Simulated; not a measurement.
# Simulated STM of Au(100)-(3x1)-Sb, bridge site, part 2 of 3

Aim: Tersoff-Hamann images and vacuum spectra of Au(100)-(3x1)-Sb, bridge site.

Plane-wave DFT, r2SCAN, built-in PAW (the session's first sound run).

So far. Step 2 (Relaxing the slab): The work function of the upper face is 4.41 eV.

## (3) Band densities for the images

This step: plane-wave DFT, r2SCAN, built-in PAW; Tersoff-Hamann images.

In the Tersoff-Hamann model the current follows the density of the states between the Fermi level and the bias, at the tip's place. That density is a faint tail, so the mesh is dense, empty bands are added and converged tightly, and narrow windows give the spectrum.

File input.yaml:

```yaml
crystal:
  lattice:
    - [8.6549870017, 0.0, 0.0]
    - [0.0, 2.8849956672, 0.0]
    - [0.0, 0.0, 25.5250363823]
  atoms:
    - { symbol: Au, position: [0.1666666667, 0.5, 0.3330063814] }
    - { symbol: Au, position: [0.5000000017, 0.5, 0.3330063814] }
    - { symbol: Au, position: [0.8333333317, 0.5, 0.3330063814] }
    - { symbol: Au, position: [1.7e-09, 0.0, 0.4129279129] }
    - { symbol: Au, position: [0.3333333317, 0.0, 0.4129279129] }
    - { symbol: Au, position: [0.6666666667, 0.0, 0.4129279129] }
    - { symbol: Au, position: [0.1666666667, 0.5, 0.4969421451] }
    - { symbol: Au, position: [0.4965963457, 0.5, 0.4947230568] }
    - { symbol: Au, position: [0.8367369876, 0.5, 0.4947230568] }
    - { symbol: Au, position: [-0.0152222705, 0.0, 0.5803627004] }
    - { symbol: Au, position: [0.3485556038, 0.0, 0.5803627004] }
    - { symbol: Au, position: [0.6666666667, 0.0, 0.5751118615] }
    - { symbol: Sb, position: [0.1666666667, 0.0, 0.6640719593] }
kpoints:
  mp_grid: { grid: [8, 20, 1] }
hamiltonian:
  xc: r2scan
scf:
  occupations: { method: fermi_dirac, width: 0.05 }
  convergence: { dr2_threshold: 1.0e-09 }
  n_extra_bands: 26
efield:
  axis: 3
  dipole_correction: true
  ramp_position: 0.97
  ramp_width: 0.06
output:
  band_densities:
    - { e_range: [-0.1, 0] }
    - { e_range: [-0.5, 0] }
    - { e_range: [-1.0, 0] }
    - { e_range: [0, 0.1] }
    - { e_range: [0, 0.5] }
    - { e_range: [0, 1.0] }
    - { e_range: [-2.0, -1.8] }
    - { e_range: [-1.8, -1.6] }
    - { e_range: [-1.6, -1.4] }
    - { e_range: [-1.4, -1.2] }
    - { e_range: [-1.2, -1.0] }
    - { e_range: [-1.0, -0.8] }
    - { e_range: [-0.8, -0.6] }
    - { e_range: [-0.6, -0.4] }
    - { e_range: [-0.4, -0.2] }
    - { e_range: [-0.2, 0.0] }
    - { e_range: [0.0, 0.2] }
    - { e_range: [0.2, 0.4] }
    - { e_range: [0.4, 0.6] }
    - { e_range: [0.6, 0.8] }
    - { e_range: [0.8, 1.0] }
    - { e_range: [1.0, 1.2] }
    - { e_range: [1.2, 1.4] }
    - { e_range: [1.4, 1.6] }
    - { e_range: [1.6, 1.8] }
    - { e_range: [1.8, 2.0] }
  band_residual_tolerance: 0.0001
  dos: { projected: true, e_range: [-5, 4] }
  write_potential: true
  write_density: true
  volumetric_format: npy
```

Started as:

```console
dft run input.yaml --threads 4 --pin off --max-ram 12288MiB --backend cpu --events-out ev --progress --plain --runs-dir out
```

Numbers of over 12 decimals in the logs are rounded to 6 here.

The log of the run:

```text
[...]
Crystal: 13 atoms, lattice volume = 637.350 Å³
Basis set: ecut = 500 eV, 16233 PW (Γ), exchange–correlation on 256×96×768 points (64 copies of the dense FFT grid, shifted against one another)
Bands: 148, of which v1, the nominal top of the filled ones, is band 122 counted from 1 (121 counted from 0)
Symmetry: 4 space group operations
[...]
k-points: 55 of 160
[...]
SCF iter   1: F=—  HF=-164458.492380 eV  |F-HF|=—  |Δ(HF+E_count)|=         —  Δρ=8.79e-3  dr2=1.43e0  dr2_τ=5.26e-2  ethr=1.77e-3  p=0.037 e·Å  D=1.06e-2 V/Å  ΔV_dip=-0.27 eV  dr2_dipole=5.08e-1  V_vac-E_F(+/−)=4.58/4.85 eV  ⟨swp⟩=7.2  Hψ=33720  notcnv=0  defer=465
[...]
SCF iter  13: F=-164458.423307 eV  HF=-164458.423307 eV  |F-HF|=2.33e-10  |Δ(HF+E_count)|=  6.98e-10  Δρ=5.33e-8  dr2=3.03e-10  dr2_τ=2.14e-12  ethr=1.00e-12  p=0.096 e·Å  D=2.74e-2 V/Å  ΔV_dip=-0.70 eV  dr2_dipole=9.52e-11  V_vac-E_F(+/−)=4.41/5.10 eV  ⟨swp⟩=8.7  Hψ=22686  notcnv=0
SCF 1 converged in 13 iterations: F = -164458.423307 eV  dr2 = 3.03e-10
[...]
SCF converged after 13 iterations
[...]
Free energy (F): -164458.423307 eV
[...]
Internal energy: -164458.385405 eV  (E = F + TS)
E sigma→0 (E₀):  -164458.404356 eV
Entropy (-TS):   -0.037902 eV (-2.916 meV/atom)
Fermi energy:    3.965981 eV
Dipole field:    D = 0.027352 V/Å  (p = 0.096339 e·Å, saw-weighted, corrected)
Work function:   Φ+ = 4.4067 eV   Φ− = 5.1049 eV
[...]
--- Band table (eV; the first three rows and the last of 55) ---
  k-point 0: bands = [... 118 lower, 1.8462, 1.8965, 1.9791, 2.1927, 2.5716, 3.4128, 3.9970, 4.8631, ... 22 higher]
  k-point 1: bands = [... 118 lower, 1.8615, 1.9203, 1.9327, 2.2776, 2.7047, 3.5214, 4.0817, 4.9953, ... 22 higher]
  k-point 2: bands = [... 118 lower, 1.8164, 1.9699, 1.9917, 2.5147, 3.0102, 3.8004, 4.3068, 5.3241, ... 22 higher]
  k-point 54: bands = [... 118 lower, 4.4179, 4.7368, 4.7430, 5.0233, 5.3349, 5.3859, 5.4776, 6.4137, ... 22 higher]
--- Band densities, each state counted as filled ---
  window                                       electrons  max residual (eV)  cut levels
  e_range: [-0.1, 0]                            0.475000             1.2e-6           0
  e_range: [-0.5, 0]                            1.925000             2.1e-6           0
  e_range: [-1, 0]                              3.975000             2.1e-6           0
  e_range: [0, 0.1]                             0.437500             2.9e-6           0
  e_range: [0, 0.5]                             2.037500             7.6e-6           0
  e_range: [0, 1]                               3.937500             9.0e-6           0
  e_range: [-2, -1.8]                           2.100000             1.3e-6           0
  e_range: [-1.8, -1.6]                         1.362500             1.4e-6           0
  e_range: [-1.6, -1.4]                         1.125000             1.4e-6           0
  e_range: [-1.4, -1.2]                         0.900000             1.9e-6           0
  e_range: [-1.2, -1]                           0.750000             1.9e-6           0
  e_range: [-1, -0.8]                           0.662500             1.5e-6           0
  e_range: [-0.8, -0.6]                         0.850000             2.1e-6           0
  e_range: [-0.6, -0.4]                         0.812500             2.1e-6           0
  e_range: [-0.4, -0.2]                         0.625000             1.6e-6           0
  e_range: [-0.2, 0]                            1.025000             1.6e-6           0
  e_range: [0, 0.2]                             0.887500             4.8e-6           0
  e_range: [0.2, 0.4]                           0.812500             7.6e-6           0
  e_range: [0.4, 0.6]                           0.850000             9.0e-6           0
  e_range: [0.6, 0.8]                           0.862500             7.2e-6           0
  e_range: [0.8, 1]                             0.525000             9.0e-6           0
  e_range: [1, 1.2]                             1.187500             1.2e-5           0
  e_range: [1.2, 1.4]                           0.687500             1.0e-5           0
  e_range: [1.4, 1.6]                           0.662500             9.7e-6           0
  e_range: [1.6, 1.8]                           0.787500             1.2e-5           0
  e_range: [1.8, 2]                             0.837500             3.1e-5           0
```

Elapsed: 11 min, on 4 threads of Arm Neoverse V1, shared host; peak memory 7.7 GiB; 42 min of CPU time.

This step gave:

```
energy at zero smearing        : -164458.4044 eV
work function, upper face      : 4.407 eV
work function, lower face      : 5.105 eV
dipole along the normal        : 0.09634 e·Å
decay constant at -0.1 V       : 1.296 Å⁻¹
decay constant at -0.5 V       : 1.243 Å⁻¹
decay constant at -1 V         : 1.260 Å⁻¹
decay constant at +0.1 V       : 1.241 Å⁻¹
decay constant at +0.5 V       : 1.207 Å⁻¹
decay constant at +1 V         : 1.202 Å⁻¹
step between the vacuum levels : -0.6982 eV
```

Tip height over the top atom over a1 and a2. Constant current at the density 6.080e-08 e/Å^3, sample bias +0.1 V.

Values in Å, 12 rows by 16 columns, each cell a mean:
```
5.20 5.29 5.34 5.34 5.29 5.18 5.01 4.79 4.44 4.10 3.85 3.97 4.30 4.66 4.92 5.11
5.19 5.29 5.34 5.33 5.28 5.17 5.00 4.78 4.43 4.09 3.84 3.96 4.29 4.65 4.91 5.10
5.18 5.27 5.32 5.32 5.27 5.15 4.98 4.76 4.42 4.08 3.83 3.95 4.28 4.63 4.90 5.08
5.16 5.25 5.30 5.30 5.25 5.13 4.97 4.75 4.40 4.06 3.81 3.93 4.26 4.62 4.88 5.07
5.15 5.24 5.29 5.29 5.24 5.12 4.95 4.73 4.38 4.04 3.79 3.91 4.24 4.60 4.87 5.05
5.14 5.23 5.28 5.28 5.23 5.11 4.94 4.73 4.38 4.04 3.79 3.91 4.23 4.59 4.86 5.04
5.14 5.23 5.28 5.28 5.23 5.12 4.95 4.73 4.38 4.04 3.79 3.91 4.24 4.60 4.86 5.05
5.15 5.25 5.30 5.29 5.24 5.13 4.96 4.74 4.39 4.05 3.80 3.92 4.25 4.61 4.87 5.06
5.17 5.26 5.31 5.31 5.26 5.14 4.97 4.76 4.41 4.07 3.82 3.94 4.27 4.62 4.89 5.07
5.18 5.28 5.33 5.33 5.28 5.16 4.99 4.77 4.42 4.09 3.84 3.96 4.28 4.64 4.91 5.09
5.20 5.29 5.34 5.34 5.29 5.17 5.00 4.79 4.44 4.10 3.85 3.97 4.30 4.65 4.92 5.10
5.20 5.30 5.35 5.34 5.29 5.18 5.01 4.79 4.44 4.11 3.85 3.98 4.30 4.66 4.92 5.11
```
Columns: a1 from 0 to 0.984; rows upwards: a2 from 0 to 0.958.

Tip height over the top atom over a1 and a2. Constant current at the density 4.377e-07 e/Å^3, sample bias +0.5 V.

Values in Å, 12 rows by 16 columns, each cell a mean:
```
5.19 5.29 5.34 5.34 5.29 5.17 4.99 4.77 4.44 4.13 3.92 4.02 4.30 4.65 4.91 5.10
5.19 5.28 5.33 5.33 5.28 5.16 4.99 4.77 4.43 4.12 3.91 4.01 4.30 4.64 4.90 5.09
5.17 5.27 5.32 5.32 5.27 5.15 4.97 4.76 4.42 4.11 3.91 4.00 4.29 4.63 4.89 5.08
5.16 5.26 5.31 5.31 5.25 5.13 4.96 4.74 4.41 4.10 3.90 3.99 4.28 4.62 4.88 5.06
5.15 5.25 5.30 5.29 5.24 5.12 4.95 4.73 4.40 4.10 3.89 3.99 4.27 4.61 4.87 5.05
5.14 5.24 5.29 5.29 5.24 5.12 4.95 4.73 4.39 4.09 3.89 3.98 4.26 4.60 4.86 5.05
5.15 5.24 5.29 5.29 5.24 5.12 4.95 4.73 4.39 4.09 3.89 3.99 4.26 4.60 4.86 5.05
5.15 5.25 5.30 5.30 5.25 5.13 4.96 4.74 4.40 4.10 3.90 3.99 4.27 4.61 4.87 5.06
5.17 5.26 5.32 5.31 5.26 5.14 4.97 4.75 4.41 4.11 3.90 4.00 4.28 4.62 4.88 5.07
5.18 5.28 5.33 5.33 5.27 5.15 4.98 4.76 4.42 4.12 3.91 4.01 4.29 4.63 4.90 5.08
5.19 5.29 5.34 5.34 5.28 5.16 4.99 4.77 4.43 4.13 3.92 4.02 4.30 4.64 4.90 5.09
5.19 5.29 5.34 5.34 5.29 5.17 4.99 4.78 4.44 4.13 3.92 4.02 4.31 4.65 4.91 5.10
```
Columns: a1 from 0 to 0.984; rows upwards: a2 from 0 to 0.958.

Tip height over the top atom over a1 and a2. Constant current at the density 3.283e-07 e/Å^3, sample bias -0.5 V.

Ten even steps from '_' (3.51 Å) to '@' (5.37 Å):
```
%%@@@@@@@@@@@@%%%%##**==--..____::--++**##%%
%%@@@@@@@@@@@@%%%%##**==::..____::--++**##%%
%%@@@@@@@@@@@@%%%%##**==::..____::--++**##%%
%%@@@@@@@@@@@@%%%%##**==::..____::--++**##%%
%%@@@@@@@@@@@@%%%%##**==::..____::--++**##%%
%%@@@@@@@@@@@@%%%%##**==::..____::--++**##%%
%%@@@@@@@@@@@@%%%%##++==::..____::--++**##%%
%%@@@@@@@@@@@@%%%%##++==::..____::--++**##%%
%%@@@@@@@@@@@@%%%%##++==::..____..--++**##%%
%%@@@@@@@@@@@@%%%%##++==::..____..--++**##%%
%%@@@@@@@@@@@@%%%%##++==::..____..--++**##%%
%%@@@@@@@@@@@@%%%%##++==::______..--++**##%%
%%@@@@@@@@@@@@%%%%##++==::..____..--++**##%%
%%@@@@@@@@@@@@%%%%##++==::..____..--++**##%%
%%@@@@@@@@@@@@%%%%##++==::..____..--++**##%%
%%@@@@@@@@@@@@%%%%##++==::..____::--++**##%%
%%@@@@@@@@@@@@%%%%##++==::..____::--++**##%%
%%@@@@@@@@@@@@%%%%##**==::..____::--++**##%%
%%@@@@@@@@@@@@%%%%##**==::..____::--++**##%%
%%@@@@@@@@@@@@%%%%##**==::..____::--++**##%%
%%@@@@@@@@@@@@%%%%##**==::..____::--++**##%%
%%@@@@@@@@@@@@%%%%##**==::..____::--++**##%%
%%@@@@@@@@@@@@%%%%##**==--..____::--++**##%%
%%@@@@@@@@@@@@%%%%##**==--..____::--++**##%%
```
Columns: a1 from 0 to 0.984; rows upwards: a2 from 0 to 0.958.

Tip height over the top atom over a1 and a2. Constant current at the density 5.737e-07 e/Å^3, sample bias -1 V.

Values in Å, 12 rows by 16 columns, each cell a mean:
```
5.18 5.29 5.35 5.35 5.29 5.15 4.96 4.71 4.30 3.90 3.59 3.74 4.13 4.56 4.86 5.07
5.18 5.29 5.35 5.34 5.29 5.15 4.95 4.70 4.30 3.89 3.59 3.73 4.13 4.55 4.86 5.07
5.17 5.28 5.34 5.34 5.28 5.14 4.95 4.69 4.29 3.88 3.58 3.72 4.12 4.54 4.85 5.06
5.16 5.27 5.33 5.33 5.27 5.13 4.94 4.68 4.27 3.87 3.57 3.71 4.11 4.53 4.84 5.05
5.16 5.27 5.33 5.32 5.26 5.13 4.93 4.68 4.27 3.86 3.56 3.70 4.10 4.52 4.83 5.05
5.15 5.26 5.32 5.32 5.26 5.12 4.92 4.67 4.26 3.86 3.55 3.70 4.09 4.52 4.83 5.04
5.15 5.26 5.32 5.32 5.26 5.12 4.93 4.67 4.26 3.86 3.55 3.70 4.09 4.52 4.83 5.04
5.16 5.27 5.33 5.32 5.27 5.13 4.93 4.68 4.27 3.86 3.56 3.71 4.10 4.53 4.83 5.05
5.17 5.28 5.34 5.33 5.27 5.14 4.94 4.69 4.28 3.88 3.57 3.72 4.11 4.54 4.84 5.06
5.18 5.29 5.34 5.34 5.28 5.15 4.95 4.70 4.29 3.89 3.58 3.73 4.12 4.55 4.85 5.07
5.18 5.29 5.35 5.35 5.29 5.15 4.96 4.71 4.30 3.90 3.59 3.74 4.13 4.55 4.86 5.07
5.19 5.30 5.35 5.35 5.29 5.16 4.96 4.71 4.30 3.90 3.60 3.74 4.14 4.56 4.86 5.08
```
Columns: a1 from 0 to 0.984; rows upwards: a2 from 0 to 0.958.

Density over a1 and a2. Constant height 5 Å over the top atom, sample bias -0.1 V.

Ten even steps from '0' (0.04 × 1e-7 e/Å³) to '9' (1.41 × 1e-7 e/Å³):
```
5789997542100000001235
5789987542100000001234
5789987532100000001234
5689987532100000001134
5688886532100000001134
4678876532100000001134
4678876432100000001124
4677776432100000000124
4567775432100000000123
4567765432100000000123
4567765432100000000123
4567765432100000000123
4567765432100000000123
4567765432100000000123
4567775432100000000123
4677776432100000000124
4678876432100000001124
4678876532100000001134
5688886532100000001134
5689987532100000001134
5789987532100000001234
5789987542100000001234
5789997542100000001235
5799997542100000001235
```
Columns: a1 from 0 to 0.984; rows upwards: a2 from 0 to 0.958.

The local density of states 4 A over the top atom by energy, zero at the Fermi level; values in e/(Å³ eV):

| energy (eV) | mean over the cell | over Sb (atom 13) | over Au (atom 10) |
| --- | --- | --- | --- |
| -1.90 | 2.1e-6 | 6.3e-6 | 3.1e-6 |
| -1.70 | 2.5e-6 | 6.6e-6 | 3.6e-6 |
| -1.50 | 3.3e-6 | 8.5e-6 | 4.7e-6 |
| -1.30 | 6.8e-6 | 2.0e-5 | 9.3e-6 |
| -1.10 | 3.1e-6 | 8.5e-6 | 4.9e-6 |
| -0.90 | 5.4e-6 | 1.6e-5 | 7.8e-6 |
| -0.70 | 4.7e-6 | 1.5e-5 | 7.5e-6 |
| -0.50 | 7.8e-6 | 2.2e-5 | 1.1e-5 |
| -0.30 | 7.6e-6 | 2.3e-5 | 1.1e-5 |
| -0.10 | 9.8e-6 | 3.3e-5 | 1.6e-5 |
| -0.05 | 6.6e-6 | 2.3e-5 | 1.1e-5 |
| 0.05 | 7.0e-6 | 2.1e-5 | 1.2e-5 |
| 0.10 | 9.9e-6 | 2.8e-5 | 1.6e-5 |
| 0.30 | 1.0e-5 | 3.1e-5 | 1.5e-5 |
| 0.50 | 9.6e-6 | 3.4e-5 | 1.7e-5 |
| 0.70 | 1.1e-5 | 2.9e-5 | 1.7e-5 |
| 0.90 | 6.1e-6 | 1.9e-5 | 9.6e-6 |
| 1.10 | 2.7e-5 | 8.2e-5 | 4.4e-5 |
| 1.30 | 2.2e-5 | 6.5e-5 | 3.4e-5 |
| 1.50 | 2.2e-5 | 5.6e-5 | 3.2e-5 |
| 1.70 | 1.5e-5 | 4.6e-5 | 2.5e-5 |
| 1.90 | 5.1e-5 | 1.2e-4 | 7.3e-5 |

States from 0 to 0.1 eV. The planar mean of the window's density by height over the top atom:

| height over the top atom (Å) | planar mean of the window's density (e/Å³) |
| --- | --- |
| 1.50 | 3.5e-4 |
| 1.75 | 2.0e-4 |
| 2.00 | 1.1e-4 |
| 2.25 | 5.8e-5 |
| 2.50 | 3.1e-5 |
| 2.75 | 1.6e-5 |
| 3.00 | 8.7e-6 |
| 3.25 | 4.6e-6 |
| 3.50 | 2.5e-6 |
| 3.75 | 1.3e-6 |
| 4.00 | 7.0e-7 |
| 4.25 | 3.8e-7 |
| 4.50 | 2.1e-7 |
| 4.75 | 1.1e-7 |
| 5.00 | 6.1e-8 |
| 5.25 | 3.3e-8 |
| 5.50 | 1.8e-8 |
| 5.75 | 1.0e-8 |
| 6.00 | 5.6e-9 |
| 6.25 | 3.1e-9 |
| 6.50 | 1.7e-9 |
| 6.75 | 9.7e-10 |
| 7.00 | 5.5e-10 |

Projected DOS per atom over height of the atomic layer and energy from the Fermi level. Layers: Au3 Au3 Au3 Au3 Sb from below.

Values in states/eV, 22 rows by 5 columns, each cell a mean:
```
0.12 0.11 0.12 0.16 0.28
0.20 0.18 0.18 0.25 0.33
0.29 0.22 0.22 0.23 0.32
0.25 0.22 0.21 0.22 0.51
0.18 0.22 0.21 0.17 0.28
0.18 0.19 0.19 0.15 0.34
0.18 0.21 0.18 0.17 0.74
0.20 0.22 0.22 0.18 0.60
0.22 0.21 0.18 0.21 0.67
0.26 0.23 0.22 0.24 0.89
0.26 0.24 0.22 0.26 0.65
0.25 0.23 0.22 0.24 0.55
0.31 0.26 0.26 0.30 0.76
0.52 0.31 0.30 0.42 0.52
1.78 1.64 1.27 0.90 0.52
2.70 2.53 2.18 1.68 0.46
3.17 2.05 1.95 2.21 0.48
2.61 1.32 2.18 2.23 0.52
3.07 1.58 2.00 2.75 0.69
2.34 1.38 1.54 2.81 0.67
2.61 2.78 2.61 2.73 0.59
1.56 1.97 2.20 2.21 0.48
```
Columns: height of the atomic layer (Å) from 8.5 to 17.0; rows upwards: energy from the Fermi level (eV) from -4.97 to 3.92.

Band density in the ca plane at fractional y = 0.000, with atoms of Au and Sb within 0.2 Å of it.

Ten steps, logarithmic in the rise over the least value, from '0' (0.00 × 1e-2 Å⁻³) to '9' (1.66 × 1e-2 Å⁻³), each cell a mean:
```
23333468765433335789974555543210000000000000
34444455555433445676654444332100000000000000
44444444454444444555544332211000000000000000
45544444444444444444443321100000000000000000
44444444444444433344443211000000000000000000
34444455543333333466654311000000000000000000
33333467763333223688754321000000000000000000
23333468863332223588654321000000000000000000
33333467763333323678754321000000000000000000
44444455543344333455554311000000000000000000
45544444444444433344443211000000000000000000
45544444444444444444443321100000000000000000
44444444454444444555554332211000000000000000
33433466665433345677664444332110000000000000
23333468865433334789984566554321000000000000
23333478864433333578974677765431000000000000
33333466654444332356646788887532100000000000
44443344444444443244456767787642100000000000
44443333444444443233456668778653100000000000
44443333444444443233456668778653100000000000
44443344544444432244446777787642100000000000
33333466764444332356755788886532100000000000
23333468864433333678984677765421000000000000
```
Columns run along c (16.0 Å, from fractional 0.31 to 0.94 of the cell), rows up along a (8.7 Å). Atoms in or near the plane, at fractional coordinates: Au at (0.41, 0.00), Au at (0.41, 0.33), Au at (0.41, 0.67), Au at (0.58, 0.98), Au at (0.58, 0.35), Au at (0.58, 0.67), Sb at (0.66, 0.17).

Band density in the ca plane at fractional y = 0.000, with atoms of Au and Sb within 0.2 Å of it.

Ten steps, logarithmic in the rise over the least value, from '0' (0.000 Å⁻³) to '9' (0.075 Å⁻³), each cell a mean:
```
33333578875433345789874444443210000000000000
34333466664333345678754433321100000000000000
44443344443334444556554322110000000000000000
44443333333344444444444321100000000000000000
44443344444344433445554321000000000000000000
34433456654433333577765321000000000000000000
33333467765433323688765431000000000000000000
33333478865433223789765431000000000000000000
33333467764433323688765421000000000000000000
44433456554443333566665321000000000000000000
44443344443344433345554321000000000000000000
44443333433344444444444321100000000000000000
44433345544333445566654322111000000000000000
33333467765333345788764433322100000000000000
33334578875433345789974455543210000000000000
33334678875433334578984566665421000000000000
43333567765433333467755677776532100000000000
44433455544434443445446666677542100000000000
44433344444344444334456667667642100000000000
44433344444344444344456667677642100000000000
44333455554434443455546666677542100000000000
33334577765433333467755677776432100000000000
33334678876433334679984566654321000000000000
```
Columns run along c (16.0 Å, from fractional 0.31 to 0.94 of the cell), rows up along a (8.7 Å). Atoms in or near the plane, at fractional coordinates: Au at (0.41, 0.00), Au at (0.41, 0.33), Au at (0.41, 0.67), Au at (0.58, 0.98), Au at (0.58, 0.35), Au at (0.58, 0.67), Sb at (0.66, 0.17).

(Part 2 of 3 ends here.)

[Logs are printed without paths, hosts, clocks, repeated set-up lines and the standing remarks that a program may print on its own settings, such as how far it seeks lower states.]

[Hosts, paths, dates, database ids (printed as entryN), source tags and the programs' standing remarks are cut or masked in the printed files.]
